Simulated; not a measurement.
# What other settings do to the phonons of Ta2N monolayer

Aim: a phonon run on Ta2N monolayer at the usual settings, then tests of other inputs against it.

Method: DFT PBEsol, scalar-relativistic, plane waves, PAW; PAW set soft_1.

## 1. The structure

The cell holds 3 atoms: 1 N and 2 Ta. Its edges and angles: a = 3.068 Å, b = 3.068 Å, c = 28.600 Å, α = 90.0°, β = 90.0°, γ = 120.0°. It derives from Ta2N. Vacuum lies along c.

## 2. Linear response at the zone centre

The cell comes from relaxations at this level that are not shown. The zone centre comes first: it holds the modes that light can see, as far as symmetry allows. No field response is asked, since the mesh shows no gap.

input.yaml reads:

```yaml
crystal:
  lattice:
    - [3.0681275535, 0.0, 0.0]
    - [-1.5340637768, 2.6570764034, 0.0]
    - [0.0, 0.0, 28.6]
  atoms:
    - { symbol: "N", position: [0.0, 0.0, 0.3496503497] }
    - { symbol: Ta, position: [0.3333333333, 0.6666666667, 0.3899813597] }
    - { symbol: Ta, position: [0.6666666667, 0.3333333333, 0.3093193397] }
  periodic: [true, true, false]
kpoints:
  mp_grid: { grid: [18, 18, 1] }
hamiltonian:
  xc: pbesol
  pseudopotentials: { kind: paw, paw: { folder: soft_1 }, xc_functional: pbe }
scf:
  occupations: { method: methfessel_paxton, width: 0.2 }
output:
  eigenvalues: true
phonons:
  method: dfpt
```

Launch:

```sh
$ dft run input.yaml --threads 4 --pin off --max-ram 16384MiB --backend cpu --events-out ev --progress --plain --runs-dir out
```

Numbers of over 12 decimals in the logs are rounded to 6 here.

Output:

```text
Warning: crystal.symmetry: narrowed to the stabiliser of the run's FFT grids — unitary ops 12 → 6. A phonons.method: dfpt run fills in the rows of the dynamical matrix that it does not solve by its symmetry operations, which is exact only for operations that map its FFT grids onto themselves: filled in by any other, the frequencies could depend on the order in which like atoms are typed, or, by more than the grids' own error, on where the crystal sits among the grids' points. Excluded: 6 operations. The run can therefore solve more perturbations, solve them on more k-points, or both, and cost more. [rest of the remark cut]
Engine: dft, aarch64-unknown-linux-gnu
Pseudopotentials: kind: paw
Pseudopotential: N, paw, valence charge 5, recommended cutoff 420 eV (normal), soft_1/N.paw
Pseudopotential: Ta, paw, valence charge 13, recommended cutoff 420 eV (normal), soft_1/Ta.paw
Functional definition: PBEsol
  exchange = pbesol_x
  correlation = pbesol_c
Crystal: 3 atoms, lattice volume = 233.154 Å³
Basis set: ecut = 420 eV, 4535 PW (Γ), exchange–correlation on 48×48×384 points (8 copies of the dense FFT grid, shifted against one another)
Bands: 20, of which v1, the nominal top of the filled ones, is band 16 counted from 1 (15 counted from 0)
Symmetry: 12 space group operations
k-points: 91 of 324 (irreducible under 2 space group operations, time reversal used)
Non-local potential: N, projectors of the file, l = 0: 2, l = 1: 2, l = 2: 1
Non-local potential: Ta, projectors of the file, l = 0: 3, l = 1: 2, l = 2: 2, l = 3: 1
PAW form: soft (Blöchl's): semilocal exchange-correlation on the pseudo side does not see the compensation charge
PAW frozen core: N, regenerated for the run's functional, and the local potential with it (the file was generated under x = pbe(κ = 0.804, μ = 0.219515), c = pbe(β = 0.066725))
PAW frozen core: Ta, regenerated for the run's functional, and the local potential with it (the file was generated under x = pbe(κ = 0.804, μ = 0.219515), c = pbe(β = 0.066725))
PAW one-centre angular grid: N, 110 points (default); XC on 64 Gauss nodes
PAW one-centre angular grid: Ta, 590 points (default); XC on 64 Gauss nodes
Initial density: superposition of atomic densities (neutral atoms: chi_scale 0, normalization atom)
Initial wavefunctions: pseudopotential atomic-orbital guess
Functional: x = pbesol(κ = 0.804, μ = 0.123457), c = pbesol(β = 0.046)
SCF iter   1: F=—  HF=-19995.308566 eV  |F-HF|=—  |Δ(HF+E_count)|=         —  Δρ=4.88e-2  dr2=1.20e1  ethr=3.10e-3  ⟨swp⟩=10.7  Hψ=14393  notcnv=0
preconditioner: auto → LDOS  [metal: Δε(μ)=0.018 eV  Ē_g=7.240 eV  σ=0.200 eV  W_gap=0.08  n_scr=16 (ndim 8)  ℏωp=8.8 eV  f_vac=0.742  D(μ)=1.72/eV (n_scr^D=10)  β→1.0]
SCF iter   2: F=—  HF=-19993.048969 eV  |F-HF|=—  |Δ(HF+E_count)|=    2.26e0  S|Δr|=    0.00e0  Δρ=1.66e-2  dr2=1.07e0  ethr=3.10e-3  ⟨swp⟩=5.3  Hψ=6523  notcnv=0  defer=1
SCF iter   3: F=—  HF=-19992.876873 eV  |F-HF|=—  |Δ(HF+E_count)|=   1.72e-1  S|Δr|=    0.00e0  Δρ=4.29e-3  dr2=8.74e-2  ethr=3.10e-3  ⟨swp⟩=3.4  Hψ=4672  notcnv=0  defer=7
SCF iter   4: F=—  HF=-19992.854284 eV  |F-HF|=—  |Δ(HF+E_count)|=   2.26e-2  S|Δr|=    0.00e0  Δρ=1.13e-3  dr2=3.19e-3  ethr=2.82e-4  ⟨swp⟩=3.6  Hψ=4591  notcnv=0  defer=7
SCF iter   5: F=—  HF=-19992.854466 eV  |F-HF|=—  |Δ(HF+E_count)|=   1.82e-4  S|Δr|=    0.00e0  Δρ=2.32e-4  dr2=1.56e-4  ethr=1.03e-5  ⟨swp⟩=3.7  Hψ=3924  notcnv=0  defer=7
SCF iter   6: F=—  HF=-19992.854545 eV  |F-HF|=—  |Δ(HF+E_count)|=   7.91e-5  S|Δr|=    0.00e0  Δρ=7.08e-5  dr2=1.46e-5  ethr=5.05e-7  ⟨swp⟩=4.0  Hψ=4140  notcnv=0  defer=7
SCF iter   7: F=—  HF=-19992.854557 eV  |F-HF|=—  |Δ(HF+E_count)|=   1.13e-5  S|Δr|=    0.00e0  Δρ=1.67e-5  dr2=7.75e-7  ethr=4.70e-8  ⟨swp⟩=4.0  Hψ=4335  notcnv=0  defer=7
SCF iter   8: F=—  HF=-19992.854686 eV  |F-HF|=—  |Δ(HF+E_count)|=   1.30e-4  S|Δr|=    0.00e0  Δρ=2.90e-6  dr2=2.54e-8  ethr=2.50e-9  ⟨swp⟩=3.8  Hψ=4263  notcnv=0  defer=7
SCF iter   9: F=—  HF=-19992.854687 eV  |F-HF|=—  |Δ(HF+E_count)|=   9.80e-8  S|Δr|=    0.00e0  Δρ=5.89e-7  dr2=1.03e-9  ethr=8.19e-11  ⟨swp⟩=3.8  Hψ=4073  notcnv=0  defer=7
SCF iter  10: F=—  HF=-19992.854687 eV  |F-HF|=—  |Δ(HF+E_count)|=   4.23e-9  S|Δr|=    0.00e0  Δρ=1.43e-7  dr2=4.34e-11  ethr=3.33e-12  ⟨swp⟩=4.3  Hψ=4865  notcnv=0  defer=7
SCF iter  11: F=-19992.854687 eV  HF=-19992.854687 eV  |F-HF|=5.46e-11  |Δ(HF+E_count)|=  5.71e-10  S|Δr|=    0.00e0  Δρ=2.69e-8  dr2=1.24e-12  ethr=1.00e-12  ⟨swp⟩=17.1  Hψ=17004  notcnv=0
SCF 1 converged in 11 iterations: F = -19992.854687 eV  dr2 = 1.24e-12
  greatest PAW one-centre occupation: 0.999 electrons in one spin orbital (limit 2), on the Ta atom at site 2 (counted from 0), in its partial waves of l = 0
DFPT response loops at Γ: preconditioner auto → none (partly filled bands, converged f_vac=0.746); β = 0.50; Broyden in place of MSR1
SCF converged after 11 iterations
Stability not checked: this state was not tested for a lower state beside it, because cold or Methfessel-Paxton smearing, or corrected tetrahedra, fill the levels in a way that the test cannot read (fill_not_monotonic; see scf.lower_state_search)
Free energy (F): -19992.854687 eV
Harris-Foulkes:  -19992.854687 eV  (|F-HF|=5.46e-11)
Internal energy: -19992.857832 eV  (E = F + TS)
E sigma→0 (E₀):  -19992.855473 eV
Entropy (-TS):   0.003145 eV (1.048 meV/atom)
Fermi energy:    -4.893898 eV
--- Per-component energies (eV) ---
  E_band       = -935.027556
  E_kinetic    = 915.416522
  E_local      = -63259.380780  (includes V_loc(G=0)·N_el)
  E_nonlocal   = 17.944351
  E_hartree    = 31080.785354
  E_xc         = -695.252084
  E_vxc        = -540.247640  (∫ρ·V_xc dr)
  E_paw        = -16486.009795  (= ΣΔE_a)
  E_vpaw       = -230.331594  (= ΣTr[D̂ρ^β])
  E_aug_tail   = 0.001027  (compensation charges beyond the density's cutoff)
  E_ewald      = 28433.182048
  E_core_change = 0.455524  (= ΣΔE_core)
  E_smearing   = 0.003145  (= −TS)
  E_closure    = -0.000000  (closes the sum)
  Σ components = -19992.854687   (vs F -19992.854687, Δ=0.00e0)
--- Band table (eV; the first three rows and the last of 91) ---
  k-point 0: bands = [... 12 lower, -7.5687, -5.9408, -5.7311, -5.6025, -5.6025, -3.4592, -3.4335, -3.4335]
  k-point 1: bands = [... 12 lower, -7.4453, -6.0938, -5.7322, -5.6689, -5.5308, -3.8831, -3.4883, -2.8685]
  k-point 2: bands = [... 12 lower, -7.1589, -6.4561, -6.0442, -5.5196, -5.3241, -3.9896, -3.5388, -2.9017]
  k-point 90: bands = [... 12 lower, -7.4616, -6.5422, -5.8232, -4.8004, -3.1701, -3.0007, -1.8801, -1.4827]
--- Phonons (Γ-DFPT): 6 representative perturbations + reference, on 91 of 324 k-points (Σ response iterations 32) ---
  ASR residual: 1.874e-5 → 0.000e0 eV/Å²; symmetrization residual: 1.228e-5 eV/Å²
  The last average, over the group as it would stand without the narrowing to the FFT grids, took up to 2.088e-6 eV/Å² of the zone centre's force constants
  ASR residual per site (eV/Å²): 1.77e-5 1.87e-5 1.74e-5
  Γ frequencies (cm⁻¹): 0.00 0.00 0.00 121.11 121.11 188.99 542.00 542.00 587.39
  non-analytic LO–TO correction: not included (Born effective charges unavailable; polar crystals: no LO–TO splitting at Γ)
```

Wall time 84 s (4 threads of Arm Neoverse V2, shared host); peak memory 1.5 GiB; 5.4 min of CPU time.

Reading the cycles: dr2 is the Hartree energy of the density residual (eV), the measure of convergence; HF is the Harris–Foulkes estimate of the energy, which meets the free energy F at convergence.

This step gave:

| Item | Value |
| --- | --- |
| gap on the k-mesh | 0 eV |
| sum-rule residual before enforcement | 1.87e-5 eV/Å² |
| point group | -3m |
| area per atom | 2.717 Å² |
| highest optical mode at the zone centre (no LO-TO term) | 587.4 cm⁻¹ |
| lowest optical zone-centre mode | 121.1 cm⁻¹ |

Patterns of degenerate modes are one choice out of their space. The modes at Γ (shares of kinetic energy by element, %):

| mode | frequency (cm⁻¹) | symmetry | N % | Ta % |
| --- | --- | --- | --- | --- |
| 1 | 0.0 | acoustic | 4 | 96 |
| 2 | 0.0 | acoustic | 4 | 96 |
| 3 | 0.0 | acoustic | 4 | 96 |
| 4 | 121.1 | Eg | 0 | 100 |
| 5 | 121.1 | Eg | 0 | 100 |
| 6 | 189.0 | A1g | 0 | 100 |
| 7 | 542.0 | Eu | 96 | 4 |
| 8 | 542.0 | Eu | 96 | 4 |
| 9 | 587.4 | A2u | 96 | 4 |

Displacements in mode 5 (121.1 cm⁻¹), the largest set to 1:
```
N1   0.00  0.00  0.00
Ta2 -0.34  1.00  0.00
Ta3  0.34 -1.00  0.00
```

Displacements in mode 8 (542.0 cm⁻¹), the largest set to 1:
```
N1   0.00  1.00  0.00
Ta2  0.00 -0.04  0.00
Ta3  0.00 -0.04  0.00
```

Before it was imposed, the acoustic sum rule was missed by 1.9e-5 eV/Å². Small misses are needed for a sound result but don't prove that mesh and cutoff are converged. The lowest optical mode is real, 121 cm⁻¹.

## 3. The dispersion

Stability and thermal properties need the whole zone. Linear response on a 6×6×1 q mesh gives force constants as far as a supercell of that size would.

Edit input.yaml of step 2 so:

```diff
@@ -21 +21,10 @@
   method: dfpt
+  qmesh: [6, 6, 1]
+  temperatures: { t_max: 1000, t_step: 50 }
+  qpath:
+    path:
+      - [0.0, 0.0, 0.0]
+      - [0.5, 0.0, 0.0]
+      - [0.33333333, 0.33333333, 0.0]
+      - [0.0, 0.0, 0.0]
+    npoints: 10
```

Output:

```text
[...]
Crystal: 3 atoms, lattice volume = 233.154 Å³
Basis set: ecut = 420 eV, 4535 PW (Γ), exchange–correlation on 48×48×384 points (8 copies of the dense FFT grid, shifted against one another)
Bands: 20, of which v1, the nominal top of the filled ones, is band 16 counted from 1 (15 counted from 0)
Symmetry: 12 space group operations
k-points: 37 of 324 (irreducible under 6 space group operations, time reversal used)
[...]
SCF iter   1: F=—  HF=-19995.308518 eV  |F-HF|=—  |Δ(HF+E_count)|=         —  Δρ=4.88e-2  dr2=1.20e1  ethr=3.10e-3  ⟨swp⟩=10.8  Hψ=5855  notcnv=0
[...]
SCF iter  11: F=-19992.854687 eV  HF=-19992.854687 eV  |F-HF|=3.64e-11  |Δ(HF+E_count)|=   1.09e-9  S|Δr|=    0.00e0  Δρ=3.52e-8  dr2=2.22e-12  ethr=1.00e-12  ⟨swp⟩=17.7  Hψ=7060  notcnv=0
SCF 1 converged in 11 iterations: F = -19992.854687 eV  dr2 = 2.22e-12
[...]
phonons: the bands overlap, so this run is a metal and interpolates without the dipole-dipole term. If the crystal is really an insulator or semiconductor, its LO-TO splitting is missing
NSCF: frozen V_eff on 37 k-points
WARN: eigensolver did not converge (k=10): 1 band(s) unlocked after 2 eigensolves, warm-restarted (20 sweeps on the last) at ethr=1.22e-12 eV (storage-precision floor; scheduled 1.00e-12 eV) (lowest unlocked band 19, counted from 0; max residual 5.03e-5 eV among the unlocked bands, 5.03e-5 eV over every band; other slots of this pass that fall short are told together in one closing line; warning suppressed until the next SCF loop or pass starts)
WARN: eigensolver did not converge in 2 slots of this pass, the one above among them; of largest residual over every band (k=10): 1 band(s) unlocked (lowest unlocked band 19, counted from 0; max residual 5.03e-5 eV among the unlocked bands, 5.03e-5 eV over every band); of lowest unlocked band (k=10): band 19
[...]
DFPT response loops at q = (0, 0, 0) (fractional): preconditioner auto → none (partly filled bands, converged f_vac=0.746); β = 0.50; Broyden in place of MSR1
[...]
SCF converged after 11 iterations
[...]
Free energy (F): -19992.854687 eV
[...]
Internal energy: -19992.857832 eV  (E = F + TS)
E sigma→0 (E₀):  -19992.855473 eV
Entropy (-TS):   0.003145 eV (1.048 meV/atom)
Fermi energy:    -4.893899 eV
[...]
--- Band table (eV; the first three rows and the last of 37) ---
  k-point 0: bands = [... 12 lower, -7.5687, -5.9408, -5.7311, -5.6025, -5.6025, -3.4592, -3.4335, -3.4335]
  k-point 1: bands = [... 12 lower, -7.4453, -6.0938, -5.7322, -5.6689, -5.5308, -3.8831, -3.4883, -2.8685]
  k-point 2: bands = [... 12 lower, -7.1589, -6.4561, -6.0442, -5.5196, -5.3241, -3.9896, -3.5388, -2.9017]
  k-point 36: bands = [... 12 lower, -6.3791, -6.3764, -6.3764, -4.5639, -3.3921, -3.3921, -1.5947, -1.5947]
--- Phonons (Γ-DFPT): 6 representative perturbations + reference (Σ response iterations 32) ---
  ASR residual: 2.337e-5 → 0.000e0 eV/Å²; symmetrization residual: 7.137e-6 eV/Å²
[...]
ASR residual per site (eV/Å²): 2.34e-5 7.25e-6 3.84e-6
  Γ frequencies (cm⁻¹): 0.00 0.00 0.00 121.11 121.11 188.99 542.00 542.00 587.39
--- Phonons (arbitrary-q DFPT): 7 irreducible q on the 6×6×1 mesh ---
  q = [0.0000, 0.0000, 0.0000] (star 1, of the zone-centre solve; hermiticity 8.34e-7, symmetrization 5.97e-11, taken by the last average 1.63e-7): 0.00 0.00 0.00 121.11 121.11 188.99 542.00 542.00 587.39
  q = [0.0000, 0.1667, 0.0000] (star 6, 9 solved perturbations on 171 of 324 k-point pairs; hermiticity 4.20e-7, symmetrization 2.05e-10, taken by the last average 1.71e-7): 30.70 64.14 91.96 120.65 123.22 184.59 535.54 536.27 571.01
[...]
q = [0.1667, 0.1667, 0.0000] (star 6, 6 solved perturbations in 1485 linear systems a pass and spin channel, the states on 324 of 324 k-point pairs; hermiticity 7.44e-7, symmetrization 1.96e-10, taken by the last average 1.70e-7): 70.89 101.08 115.76 125.47 129.20 184.00 532.21 550.09 560.42
[...]
sum rule: each row above includes the acoustic sum rule's correction from the zone centre's row sums; it moved no ω² by more than (0.67 cm⁻¹)²
  mesh force constants: q→R imaginary residual 3.13e-18; ASR residual 2.337e-5 → 0.000e0 eV/Å²; symmetrization residual 7.105e-15 eV/Å²
  interpolated dispersion: 31 rows × 9 modes
  density of states and harmonic sums: on the 24×24×1 q-mesh, interpolated from the force constants of a 6×6×1 supercell (no non-analytic term)
  largest difference from the sums on the solved wave vectors: F 2.47e-2 eV, S 3.05e-5 and C_V 5.83e-6 eV/K
  zero-point energy: 0.147592 eV/cell   skipped modes (ω ≤ 0): 4, of them read as no rigid motion or as one in doubt: 1 (1.042e-2 modes/cell left out, lowest -3.54 cm⁻¹)   left out of the sums: 1.74e-3 of the cell's modes: C_V's classical limit lies that fraction below 3 k_B per atom; for a crystal, a wire or a layer, F and S can be off by more, and a phonons.interpolated_qmesh denser along its periods is the remedy for the sampling
```

Elapsed: 20 min, on 4 threads; peak memory 3.1 GiB; 78 min of CPU time.

This step gave:

* sum-rule residual before enforcement: 2.34e-5 eV/Å²
* lowest frequency on the path: -3.659 cm⁻¹
* highest frequency on the path or at a solved wavevector: 587.4 cm⁻¹
* mean frequency: 264.9 cm⁻¹
* lowest mode on the q mesh (acoustic modes at Γ apart): 30.7 cm⁻¹
* zero-point energy per atom: 49.2 meV
* heat capacity at 300 K: 20.89 J/(mol atoms K)
* vibrational entropy at 300 K: 28.96 J/(mol atoms K)
* edges of the widest gap between branches, on path and mesh: 192.3, 518.3 cm⁻¹

Frequencies (cm⁻¹) solved at each irreducible wavevector; negative means imaginary. Frequencies by wavevector, by row:

| q in reciprocal lattice units | star | mode 1 | mode 2 | mode 3 | mode 4 | mode 5 | mode 6 | mode 7 | mode 8 | mode 9 |
| --- | --- | --- | --- | --- | --- | --- | --- | --- | --- | --- |
| 0 0 0 | 1 | 0 | 0 | 0 | 121.1 | 121.1 | 189 | 542 | 542 | 587.4 |
| 0 0.1667 0 | 6 | 30.7 | 64.1 | 92 | 120.7 | 123.2 | 184.6 | 535.5 | 536.3 | 571 |
| 0 0.3333 0 | 6 | 91.6 | 105.6 | 117.6 | 128.2 | 133.5 | 182.3 | 540.6 | 554.6 | 560.5 |
| 0 -0.5 0 | 3 | 99.4 | 112.6 | 114.9 | 127.1 | 134.7 | 192.3 | 518.3 | 552.3 | 576.5 |
| 0.1667 0.1667 0 | 6 | 70.9 | 101.1 | 115.8 | 125.5 | 129.2 | 184 | 532.2 | 550.1 | 560.4 |
| 0.1667 0.3333 0 | 12 | 110.3 | 113.2 | 116.1 | 128.4 | 141.3 | 181.7 | 528 | 545.3 | 557.2 |
| 0.3333 0.3333 0 | 2 | 110.6 | 128.1 | 128.1 | 143.1 | 143.1 | 178.2 | 550.1 | 550.1 | 558.5 |

Symmetry leaves 7 wavevectors to solve. The lowest mode among them, the acoustic zeros apart, lies at q = (0, 0.167, 0) and is real, 30.7 cm⁻¹.

## 4. Test: one atom moved

The change under test: one atom moved. Away from rest the second derivatives are not those of a minimum. Against the base run the input also has no q mesh and a cap on SCF iterations.

input.yaml, the sections that differ from step 3:

```yaml
crystal:
  lattice:
    - [3.0681275535, 0.0, 0.0]
    - [-1.5340637768, 2.6570764034, 0.0]
    - [0.0, 0.0, 28.6]
  atoms:
    - { symbol: "N", position: [0.0260745352, 0.0, 0.3496503497] }
    - { symbol: Ta, position: [0.3333333333, 0.6666666667, 0.3899813597] }
    - { symbol: Ta, position: [0.6666666667, 0.3333333333, 0.3093193397] }
  periodic: [true, true, false]
scf:
  occupations: { method: methfessel_paxton, width: 0.2 }
  max_iter: 90
phonons:
  method: dfpt
# kpoints, hamiltonian, output: as in step 3
```

Output:

```text
[...]
Crystal: 3 atoms, lattice volume = 233.154 Å³
Basis set: ecut = 420 eV, 4535 PW (Γ), exchange–correlation on 48×48×384 points (8 copies of the dense FFT grid, shifted against one another)
Bands: 20, of which v1, the nominal top of the filled ones, is band 16 counted from 1 (15 counted from 0)
Symmetry: 2 space group operations
k-points: 164 of 324 (irreducible under 1 space group operation, time reversal used)
[...]
SCF iter   1: F=—  HF=-19995.297054 eV  |F-HF|=—  |Δ(HF+E_count)|=         —  Δρ=4.92e-2  dr2=1.23e1  ethr=3.10e-3  ⟨swp⟩=10.7  Hψ=25961  notcnv=0
[...]
SCF iter  11: F=-19992.807960 eV  HF=-19992.807960 eV  |F-HF|=1.96e-10  |Δ(HF+E_count)|=   1.61e-9  S|Δr|=    0.00e0  Δρ=5.03e-8  dr2=3.68e-12  ethr=1.00e-12  ⟨swp⟩=14.8  Hψ=34418  notcnv=0
SCF 1 converged in 11 iterations: F = -19992.807960 eV  dr2 = 3.68e-12
[...]
SCF converged after 11 iterations
[...]
Free energy (F): -19992.807960 eV
[...]
Internal energy: -19992.810584 eV  (E = F + TS)
E sigma→0 (E₀):  -19992.808616 eV
Entropy (-TS):   0.002624 eV (0.875 meV/atom)
Fermi energy:    -4.884285 eV
Step filling:    the computed levels leave a gap of 0.0000 eV = 0.0 smearing widths at the electron count; against every level under it full and every level over it empty, smearing changes F+E_penalty+E_count by -0.192 meV and its σ→0 estimate by -0.848 meV
[...]
--- Band table (eV; the first three rows and the last of 164) ---
  k-point 0: bands = [... 12 lower, -7.5566, -5.9644, -5.7251, -5.5869, -5.5788, -3.8205, -3.4505, -3.0189]
  k-point 1: bands = [... 12 lower, -7.4348, -6.0902, -5.7579, -5.6754, -5.4738, -3.9451, -3.5839, -2.6650]
  k-point 2: bands = [... 12 lower, -7.1508, -6.4372, -6.0536, -5.5285, -5.2832, -3.9824, -3.6723, -2.7777]
  k-point 163: bands = [... 12 lower, -8.8255, -5.2426, -5.0518, -3.5916, -3.2258, -2.7769, -2.0700, -1.8647]
[...]
ASR residual: 6.883e-5 → 0.000e0 eV/Å²; symmetrization residual: 4.323e-6 eV/Å²
[...]
ASR residual per site (eV/Å²): 2.38e-5 6.88e-5 6.20e-5
  Γ frequencies (cm⁻¹): 0.00 0.00 0.00 120.13 120.14 187.22 542.37 547.03 589.84
[...]
```

Elapsed: 3.6 min, on 4 threads; peak memory 2.3 GiB.

The run finished. A setting was moved off its sound value on purpose, so it serves as a test and not as the result.

The fault put into the input: an atom off its rest position.

(Continued in part 2 of 2.)

[Logs are printed without paths, hosts, clocks, repeated set-up lines and the standing remarks that a program may print on its own settings, such as how far it seeks lower states.]

[Hosts, paths, dates, database ids (printed as entryN), source tags and the programs' standing remarks are cut or masked in the printed files.]
